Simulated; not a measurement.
# GaN (F-43m): H_i (antibonding, by N), q = +1

Wanted: the geometry of H_i (antibonding, by N) at charge +1 in GaN (F-43m), and the states that it brings. We take a cell of 54 host atoms with 1 H put in.

Main program and level: unnamed code; plane-wave PAW DFT, r2SCAN; relaxation of all atoms of a supercell at fixed charge in a uniform background; PAW set soft_1.

### 1. The starting structure

The cell holds 55 atoms: 27 Ga, 27 N and 1 H. Its edges and angles: a = 9.542 Å, b = 9.542 Å, c = 9.542 Å, α = 60.0°, β = 60.0°, γ = 60.0°. It derives from GaN (space group F-43m). Nearest the centre at fractional (0.461, 0.284, 0.461): H55 at 0.00 Å, N28 at 1.03 Å, Ga29 at 1.88 Å, Ga45 at 1.88 Å, Ga27 at 1.88 Å, N40 at 2.41 Å, N24 at 2.41 Å, N22 at 2.41 Å. The cell carries charge +1.

As a file:

```xyz
55
Lattice="0.0000 6.7473 6.7473 6.7473 0.0000 6.7473 6.7473 6.7473 0.0000" Properties=species:S:1:pos:R:3 pbc="T T T"
Ga    0.0000    0.0000    0.0000
N     1.1245    1.1245    1.1245
Ga    2.2491    2.2491    0.0000
N     3.3736    3.3736    1.1245
Ga    4.4982    4.4982    0.0000
N     5.6227    5.6227    1.1245
Ga    2.2491    0.0000    2.2491
N     3.3736    1.1245    3.3736
Ga    4.4982    2.2491    2.2491
N     5.6227    3.3736    3.3736
Ga    6.7473    4.4982    2.2491
N     7.8718    5.6227    3.3736
Ga    4.4982    0.0000    4.4982
N     5.6227    1.1245    5.6227
Ga    6.7473    2.2491    4.4982
N     7.8718    3.3736    5.6227
Ga    8.9964    4.4982    4.4982
N    10.1209    5.6227    5.6227
Ga    0.0000    2.2491    2.2491
N     1.1245    3.3736    3.3736
Ga    2.2491    4.4982    2.2491
N     3.3736    5.6227    3.3736
Ga    4.4982    6.7473    2.2491
N     5.6227    7.8718    3.3736
Ga    2.2491    2.2491    4.4982
N     3.3736    3.3736    5.6227
Ga    4.4982    4.4982    4.4982
N     5.6227    5.6227    5.6227
Ga    6.7473    6.7473    4.4982
N     7.8718    7.8718    5.6227
Ga    4.4982    2.2491    6.7473
N     5.6227    3.3736    7.8718
Ga    6.7473    4.4982    6.7473
N     7.8718    5.6227    7.8718
Ga    8.9964    6.7473    6.7473
N    10.1209    7.8718    7.8718
Ga    0.0000    4.4982    4.4982
N     1.1245    5.6227    5.6227
Ga    2.2491    6.7473    4.4982
N     3.3736    7.8718    5.6227
Ga    4.4982    8.9964    4.4982
N     5.6227   10.1209    5.6227
Ga    2.2491    4.4982    6.7473
N     3.3736    5.6227    7.8718
Ga    4.4982    6.7473    6.7473
N     5.6227    7.8718    7.8718
Ga    6.7473    8.9964    6.7473
N     7.8718   10.1209    7.8718
Ga    4.4982    4.4982    8.9964
N     5.6227    5.6227   10.1209
Ga    6.7473    6.7473    8.9964
N     7.8718    7.8718   10.1209
Ga    8.9964    8.9964    8.9964
N    10.1209   10.1209   10.1209
H     5.0281    6.2174    5.0281
```

Screening for the image-charge correction: ε∞ = 6.00, ε0 = 10.56, computed on the host (DFPT, PBEsol, on the r2SCAN cell), and a cell off the functional's own equilibrium shifts the ionic part.

The cell's shortest repeat is 9.5 Å.

### 2. Geometry, r2SCAN

Random displacements of about 0.05 Å break the site symmetry at the start, so that the relaxation can reach a distorted minimum if there is one. Forces are taken on a 2×2×2 shifted mesh. The cell holds 1 electron fewer than the neutral one, with a uniform background that keeps it neutral on the whole.

qp1.relax/input.yaml

```yaml
crystal:
  lattice:
    - [0.0, 2.24909694, 2.24909694]
    - [2.24909694, 0.0, 2.24909694]
    - [2.24909694, 2.24909694, 0.0]
  atoms:
    - { symbol: Ga, position: [0.0, 0.0, 0.0] }
    - { symbol: "N", position: [0.25, 0.25, 0.25] }
  supercell: [3, 3, 3]
  defects:
    - { interstitial: { symbol: H, position: [0.460735, 0.284462, 0.460735] } }
total_charge: 1
basis:
  ecutwfc: 500
  xc_grid: 2
hamiltonian:
  xc: r2scan
  pseudopotentials: { kind: paw, paw: { folder: soft_1 } }
kpoints:
  mp_grid: { grid: [2, 2, 2], shift: [0.5, 0.5, 0.5] }
scf:
  occupations: { method: fixed }
  max_iter: 80
output:
  forces: true
  charged_corrections:
    epsilon: 6.0
    static_epsilon: 10.56
    defect_position: [0.460735, 0.284462, 0.460735]
relax:
  f_tol: 0.02
  max_steps: 60
  random_displacement: { amplitude: 0.05, seed: 88 }
checkpoint:
  write: "../qp1.relax.run"
  compress: false
  write_wavefunctions: false
  write_every: 100000
```

Started as:

```console
> dft run input.yaml --threads 8 --pin off --max-ram 18841MiB --backend cpu --events-out ev --progress --plain --runs-dir out
```

Numbers of over 12 decimals in the logs are rounded to 6 here.

Log:

```text
[... repeated set-up lines and file paths are left out, and long positions are rounded to six places ...]
Engine: dft, aarch64-unknown-linux-gnu
Pseudopotentials: kind: paw
Pseudopotential: Ga, paw, valence charge 13, recommended cutoff 500 eV (meta_gga), soft_1/Ga.paw
Pseudopotential: N, paw, valence charge 5, recommended cutoff 500 eV (meta_gga), soft_1/N.paw
Pseudopotential: H, paw, valence charge 1, recommended cutoff 500 eV (meta_gga), soft_1/H.paw
Functional definition: r2SCAN
  parameter k0 = 0.174
  parameter k1 = 0.065
  parameter a1 = 4.9479
  exchange = r2scan_x(k0 = k0, k1 = k1, a1 = a1)
  correlation = r2scan_c
Crystal: 55 atoms, lattice volume = 614.353 Å³
Basis set: ecut = 500 eV, 15593 PW (Γ), exchange–correlation on 144×144×144 points (8 copies of the dense FFT grid, shifted against one another)
Bands: 298, of which v1, the nominal top of the filled ones, is band 243 counted from 1 (242 counted from 0)
Symmetry: 1 space group operations
k-points: 4 of 8 (time reversal used)
Non-local potential: Ga, projectors of the file, l = 0: 2, l = 1: 2, l = 2: 3, l = 3: 1
Non-local potential: N, projectors of the file, l = 0: 2, l = 1: 2, l = 2: 1
Non-local potential: H, projectors of the file, l = 0: 2, l = 1: 1
PAW form: soft (Blöchl's): semilocal exchange-correlation on the pseudo side does not see the compensation charge
PAW frozen core: Ga, regenerated for the run's functional (the file was generated under x = pbe(κ = 0.804, μ = 0.219515), c = pbe(β = 0.066725))
PAW frozen core: N, regenerated for the run's functional (the file was generated under x = pbe(κ = 0.804, μ = 0.219515), c = pbe(β = 0.066725))
PAW one-centre angular grid: Ga, 590 points (default); XC on 160 Gauss nodes
PAW one-centre angular grid: N, 302 points (default); XC on 160 Gauss nodes
PAW one-centre angular grid: H, 302 points (default); XC on 160 Gauss nodes
Initial density: superposition of atomic densities (chi_scale 0.1, normalization cell, long waves kept (reshape's long-wave potential 0.03 eV rms))
Initial wavefunctions: pseudopotential atomic-orbital guess
Functional: x = r2scan, c = r2scan; τ floored in thin density (d = 2e-4 eV/Å³)
SCF iter   1: F=—  HF=-112800.719929 eV  |F-HF|=—  |Δ(HF+E_count)|=         —  Δρ=1.23e-1  dr2=7.23e1  dr2_τ=7.80e0  ethr=3.10e-3  ⟨swp⟩=4.0  Hψ=3118  notcnv=0  defer=210
preconditioner: auto → Resta (q_TF=auto, 2.624 Å⁻¹)  ε∞=4.3  [insulator: Δε(μ)=3.263 eV  Ē_g=18.054 eV  n_scr=168 (ndim 8)  ℏωp=33.0 eV  f_vac=0.000  ε∞_Penn≈4.3]
SCF iter   2: F=—  HF=-112784.474083 eV  |F-HF|=—  |Δ(HF+E_count)|=    1.62e1  Δρ=5.38e-2  dr2=1.01e1  dr2_τ=1.03e0  ethr=3.10e-3  ⟨swp⟩=3.0  Hψ=2293  notcnv=0  defer=209
SCF iter   3: F=—  HF=-112785.118933 eV  |F-HF|=—  |Δ(HF+E_count)|=   6.45e-1  Δρ=1.83e-2  dr2=1.62e0  dr2_τ=1.10e-1  ethr=2.08e-3  ⟨swp⟩=2.0  Hψ=1311  notcnv=0  defer=206
SCF iter   4: F=—  HF=-112785.013048 eV  |F-HF|=—  |Δ(HF+E_count)|=   1.06e-1  Δρ=4.37e-3  dr2=7.30e-2  dr2_τ=5.44e-3  ethr=3.33e-4  ⟨swp⟩=3.2  Hψ=1973  notcnv=0  defer=212
SCF iter   5: F=—  HF=-112785.056202 eV  |F-HF|=—  |Δ(HF+E_count)|=   4.32e-2  Δρ=2.39e-3  dr2=3.31e-2  dr2_τ=5.21e-3  ethr=1.50e-5  ⟨swp⟩=3.0  Hψ=2614  notcnv=0  defer=210
SCF iter   6: F=—  HF=-112785.048830 eV  |F-HF|=—  |Δ(HF+E_count)|=   7.37e-3  Δρ=3.76e-4  dr2=8.58e-4  dr2_τ=4.85e-5  ethr=6.82e-6  ⟨swp⟩=3.0  Hψ=2301  notcnv=0  defer=212
SCF iter   7: F=—  HF=-112785.049051 eV  |F-HF|=—  |Δ(HF+E_count)|=   2.21e-4  Δρ=1.45e-4  dr2=8.47e-5  dr2_τ=1.20e-5  ethr=1.76e-7  ⟨swp⟩=2.5  Hψ=2066  notcnv=0  defer=212
SCF iter   8: F=—  HF=-112785.049072 eV  |F-HF|=—  |Δ(HF+E_count)|=   2.13e-5  Δρ=5.88e-5  dr2=1.81e-5  dr2_τ=9.16e-7  ethr=2.06e-9  ⟨swp⟩=5.0  Hψ=4732  notcnv=0
SCF iter   9: F=-112785.049078 eV  HF=-112785.049080 eV  |F-HF|=1.79e-6  |Δ(HF+E_count)|=   7.50e-6  Δρ=2.30e-5  dr2=2.76e-6  dr2_τ=3.45e-7  ethr=2.06e-9  ⟨swp⟩=4.0  Hψ=3833  notcnv=0
SCF 1 converged in 9 iterations: F = -112785.049078 eV  dr2 = 2.76e-6
  greatest PAW one-centre occupation: 0.995 electrons in one spin orbital (limit 2), on the Ga atom at site 26 (counted from 0), in its partial waves of l = 2
relax step   1: F+E_penalty+E_count = -112785.04907804 eV  Δ(F+E_penalty+E_count) = +0.000e0 eV  max|allowed force component| = 4.007e0 eV/Å  Δτ_max = 0.0000 Å  (9 SCF iters, dr2 threshold 1.00e-5 eV, accepted)
[... the SCF cycles and remarks between the steps are left out from here to the last step ...]
relax step   2: F+E_penalty+E_count = -112787.14731521 eV  Δ(F+E_penalty+E_count) = -2.098e0 eV  max|allowed force component| = 1.354e0 eV/Å  Δτ_max = 0.1502 Å  (6 SCF iters, dr2 threshold 1.00e-4 eV, accepted)
relax step   3: F+E_penalty+E_count = -112787.66354669 eV  Δ(F+E_penalty+E_count) = -5.162e-1 eV  max|allowed force component| = 2.407e-1 eV/Å  Δτ_max = 0.0778 Å  (6 SCF iters, dr2 threshold 1.00e-4 eV, accepted)
relax step   4: F+E_penalty+E_count = -112787.69028864 eV  Δ(F+E_penalty+E_count) = -2.674e-2 eV  max|allowed force component| = 1.246e-1 eV/Å  Δτ_max = 0.0276 Å  (6 SCF iters, dr2 threshold 3.62e-6 eV, accepted)
relax step   5: F+E_penalty+E_count = -112787.69809909 eV  Δ(F+E_penalty+E_count) = -7.810e-3 eV  max|allowed force component| = 3.765e-2 eV/Å  Δτ_max = 0.0552 Å  (6 SCF iters, dr2 threshold 9.70e-7 eV, accepted)
SCF iter   1: F=—  HF=-112787.698279 eV  |F-HF|=—  |Δ(HF+E_count)|=         —  Δρ=4.20e-4  dr2=5.62e-4  dr2_τ=1.45e-3  ethr=1.07e-6  ⟨swp⟩=3.0  Hψ=2740  notcnv=0  defer=212
SCF iter   2: F=—  HF=-112787.698479 eV  |F-HF|=—  |Δ(HF+E_count)|=   2.00e-4  Δρ=2.23e-4  dr2=1.48e-4  dr2_τ=5.81e-6  ethr=1.16e-7  ⟨swp⟩=2.0  Hψ=2210  notcnv=0  defer=209
SCF iter   3: F=—  HF=-112787.698472 eV  |F-HF|=—  |Δ(HF+E_count)|=   6.88e-6  Δρ=2.99e-5  dr2=3.92e-6  dr2_τ=4.98e-7  ethr=3.05e-8  ⟨swp⟩=3.0  Hψ=2015  notcnv=0  defer=199
SCF iter   4: F=—  HF=-112787.698427 eV  |F-HF|=—  |Δ(HF+E_count)|=   4.54e-5  Δρ=1.40e-5  dr2=8.78e-7  dr2_τ=1.08e-7  ethr=8.07e-10  ⟨swp⟩=3.0  Hψ=2047  notcnv=0  defer=199
SCF iter   5: F=—  HF=-112787.698427 eV  |F-HF|=—  |Δ(HF+E_count)|=   6.94e-8  Δρ=5.22e-6  dr2=1.45e-7  dr2_τ=1.43e-8  ethr=1.81e-10  ⟨swp⟩=2.2  Hψ=1966  notcnv=0  defer=199
SCF iter   6: F=-112787.698427 eV  HF=-112787.698427 eV  |F-HF|=6.11e-9  |Δ(HF+E_count)|=   1.19e-9  Δρ=1.60e-6  dr2=1.60e-8  dr2_τ=1.03e-9  ethr=2.06e-11  ⟨swp⟩=4.0  Hψ=3989  notcnv=0
SCF 6 converged in 6 iterations: F = -112787.698427 eV  dr2 = 1.60e-8
relax step   6: F+E_penalty+E_count = -112787.69842672 eV  Δ(F+E_penalty+E_count) = -3.276e-4 eV  max|allowed force component| = 1.959e-2 eV/Å  Δτ_max = 0.0081 Å  (6 SCF iters, accepted)
NSCF: frozen V_eff on 4 k-points
the band table was solved once a step of the walk had ended and its energy, with any forces and stress, was formed, with the checks that follow a solve (4666 applications of the Hamiltonian). They found nothing against the state; [...]
iter 1 solved again at ethr=3.30e-12 eV; its pass at ethr=3.10e-3 eV (dr2=1.61e-8 eV) is discarded
SCF iter   1: F=—  HF=-112787.698427 eV  |F-HF|=—  |Δ(HF+E_count)|=         —  Δρ=1.60e-6  dr2=1.60e-8  dr2_τ=1.03e-9  ethr=3.30e-12  ⟨swp⟩=2.0  Hψ=4263  notcnv=0
SCF iter   2: F=-112787.698427 eV  HF=-112787.698427 eV  |F-HF|=1.82e-9  |Δ(HF+E_count)|=  2.91e-11  Δρ=7.32e-7  dr2=3.52e-9  dr2_τ=3.18e-10  ethr=3.30e-12  ⟨swp⟩=3.2  Hψ=3153  notcnv=0
SCF 7 converged in 2 iterations: F = -112787.698427 eV  dr2 = 3.52e-9
NSCF: frozen V_eff on 4 k-points
the band table was solved once a step of the walk had ended and its energy, with any forces and stress, was formed, with the checks that follow a solve (3593 applications of the Hamiltonian). They found nothing against the state; [...]
SCF converged after 2 iterations
Free energy (F): -112787.698427 eV
Harris-Foulkes:  -112787.698427 eV  (|F-HF|=1.82e-9)
Internal energy: -112787.698427 eV  (E = F + TS)
E sigma→0 (E₀):  -112787.698427 eV
Fermi energy:    9.390308 eV
--- Per-component energies (eV) ---
  E_band       = -404.973876
  E_kinetic    = 6498.235241
  E_local      = -38146.594334  (includes V_loc(G=0)·N_el)
  E_nonlocal   = -1432.777343
  E_hartree    = 24229.327114
  E_xc         = -3128.654328
  E_vxc        = -3781.362165  (∫ρ·V_xc dr)
  E_paw        = -57818.220129  (= ΣΔE_a)
  E_vpaw       = -12207.273935  (= ΣTr[D̂ρ^β])
  E_aug_tail   = 0.000394  (compensation charges beyond the density's cutoff)
  E_vtau       = 206.144102  (kinetic-family band-sum trace: ∫τ·v_τ [+ j·A + Jᵃ·Aᵃ] dr)
  E_ewald      = -42970.584027
  E_core_change = -18.431014  (= ΣΔE_core)
  E_smearing   = -0.000000  (= −TS)
  E_closure    = 0.000000  (closes the sum)
  E_deformation_potential = 18.137281  (in the stress; not in F)
  Σ components = -112787.698427   (vs F -112787.698427, Δ=0.00e0)
--- Forces (eV/Å), atoms counted from 1 ---
  atom   1  Ga     0.00003055    -0.00048115     0.00014395
  atom   2  N      0.00004349     0.00017866     0.00009713
  [... 19 atoms left out ...]
  atom  22  N     -0.00091220     0.00169766    -0.00077386
  atom  23  Ga     0.00018983    -0.00051561     0.00293371
  atom  24  N      0.00009423     0.00234437    -0.00200250
  [... 2 atoms left out ...]
  atom  27  Ga     0.00058447     0.00240311     0.00071757
  atom  28  N      0.01564524    -0.01944043     0.01668092
  atom  29  Ga    -0.00146998     0.00042025    -0.00025519
  [... 10 atoms left out ...]
  atom  40  N     -0.00189278     0.00192999    -0.00037842
  atom  41  Ga     0.00020574    -0.00302083     0.00018496
  [... 3 atoms left out ...]
  atom  45  Ga    -0.00003123     0.00030139    -0.00198298
  [... 9 atoms left out ...]
  atom  55  H     -0.01855991     0.01797430    -0.01856299
  max |Σ_I F_I| component: 6.70e-3 eV/Å
--- Charged-cell corrections in eV (Makov–Payne, q = +1.000 e, ε = 10.560) ---
  F (periodic)     = -112787.698427  (uncorrected; the corrections below are reported, never added to it)
  E_corr1          = +0.231646  (monopole, q²α_M/2εL)
  F Makov-Payne    = -112787.466781  (F + E_corr1; no measured alignment; for a localised charge, not one spread in a band: unchecked)
  no potential alignment in this run, which stands beside a crystal: run the host's input off dft write-host-input, and read the two finished runs by dft place-levels (neither reads a slab, a wire or a sheet, whose cell leaves a vacuum)
--- Band table (eV) ---
  k-point 0: bands = ["-8.0920", "-7.1554", "-6.7557", "-6.6133", [... 290 left out ...] "18.9062", "19.0089", "19.6552", "20.0808"]
  k-point 1: bands = ["-8.0826", "-7.0106", "-6.8652", "-6.7322", [... 290 left out ...] "18.5209", "19.0891", "19.2037", "19.4471"]
  [... further k-points left out ...]
--- Relaxed structure (6 steps of the walk, 6 accepted, 0 SCFs on fresh bases) ---
  F+E_penalty+E_count = -112787.69842672 eV   max|allowed force component| = 1.959e-2 eV/Å
  atoms:
    - { symbol: Ga, position: [-0.001008, 0.000480, -0.000653] }
    - { symbol: N, position: [0.083174, 0.082351, 0.083524] }
    [... 19 atoms left out ...]
    - { symbol: N, position: [0.415188, 0.084958, 0.415544] }
    - { symbol: Ga, position: [0.330682, 0.001151, 0.666938] }
    - { symbol: N, position: [0.415188, 0.084951, 0.750025] }
    [... 2 atoms left out ...]
    - { symbol: Ga, position: [0.323465, 0.334086, 0.323832] }
    - { symbol: N, position: [0.422507, 0.397419, 0.422879] }
    - { symbol: Ga, position: [0.323491, 0.334079, 0.684286] }
    [... 10 atoms left out ...]
    - { symbol: N, position: [0.749679, 0.084954, 0.415537] }
    - { symbol: Ga, position: [0.666582, 0.001158, 0.666932] }
    [... 3 atoms left out ...]
    - { symbol: Ga, position: [0.683939, 0.334084, 0.323843] }
    [... 9 atoms left out ...]
    - { symbol: H, position: [0.466660, 0.264962, 0.466983] }
```

It took 3.2 min on 8 threads of Arm Neoverse V1, shared host; peak memory 4.8 GiB; 25 min of CPU time.

Relaxation path:

```
step  energy less that of the first step (eV)  largest force component (eV/Å)
   1                                   0.0000                          4.0070
   2                                  -2.0982                          1.3536
   3                                  -2.6145                          0.2407
   4                                  -2.6412                          0.1246
   5                                  -2.6490                          0.0376
   6                                  -2.6493                          0.0196
```

The atoms that moved most (Å, from the sites as typed, ahead of the random displacement, the mean shift of all atoms taken out):

```
atom      dx      dy      dz  length
 H55  -0.088   0.087  -0.088   0.151
Ga27  -0.057  -0.126  -0.057   0.150
Ga45  -0.057   0.057   0.126   0.150
Ga29   0.126   0.057  -0.057   0.149
 N28  -0.086   0.086  -0.086   0.149
Ga33   0.034  -0.034   0.034   0.059
 N16  -0.018   0.018  -0.012   0.029
 N34  -0.018   0.012  -0.018   0.029
```

The largest force component ends at 0.0196 eV/Å, within the tolerance of 0.02 eV/Å. The energy fell by 2.65 eV, counted from the randomly displaced start.

Neighbours of H55 at the end:

| atom | distance (Å) |
| --- | --- |
| N28 | 1.032 |
| Ga27 | 2.057 |
| Ga45 | 2.058 |
| Ga29 | 2.058 |
| N22 | 2.315 |
| N40 | 2.316 |
| N24 | 2.316 |
| Ga39 | 2.765 |
| Ga23 | 2.766 |
| Ga41 | 2.766 |

### 3. Outcome

| Property | Result |
| --- | --- |
| charge | +1 |
| total moment | none, the run has no spin polarisation |
| energy gained in the first finished relaxation of this state as set up | 2.65 eV, from the start as set up |
| largest displacement from the places given at the start | 0.15 Å |
| neighbours of H55 | N 1.03, Ga 2.06, Ga 2.06, Ga 2.06, N 2.32, N 2.32, N 2.32 Å |

At charge +1 the cell relaxes by 2.65 eV from its start (a figure that depends in part on that start) in its first finished relaxation; after the last one (r2SCAN) atoms stand up to 0.15 Å from the places given at the start. The energy fell by 2.649 eV from the randomly displaced start; against the sites as typed, H55 ends farthest off, by 0.15 Å, once the mean shift is taken out. The character of the states at the filling edge was not obtained, because no run with that analysis finished for this charge. Keep in mind: r2SCAN makes the gap too small and tends to spread out bound carriers.

[Logs are printed without paths, hosts, clocks, repeated set-up lines and the standing remarks that a program may print on its own settings, such as how far it seeks lower states.]

[Hosts, paths, dates, database ids (printed as entryN), source tags and the programs' standing remarks are cut or masked in the printed files.]

[A defect's name tells the site on which it was built; relaxed atoms can leave that site.]

[For some hosts the program warned that the k-mesh of the response run may be too coarse for force constants and the static dielectric constant; such warnings are not shown here.]
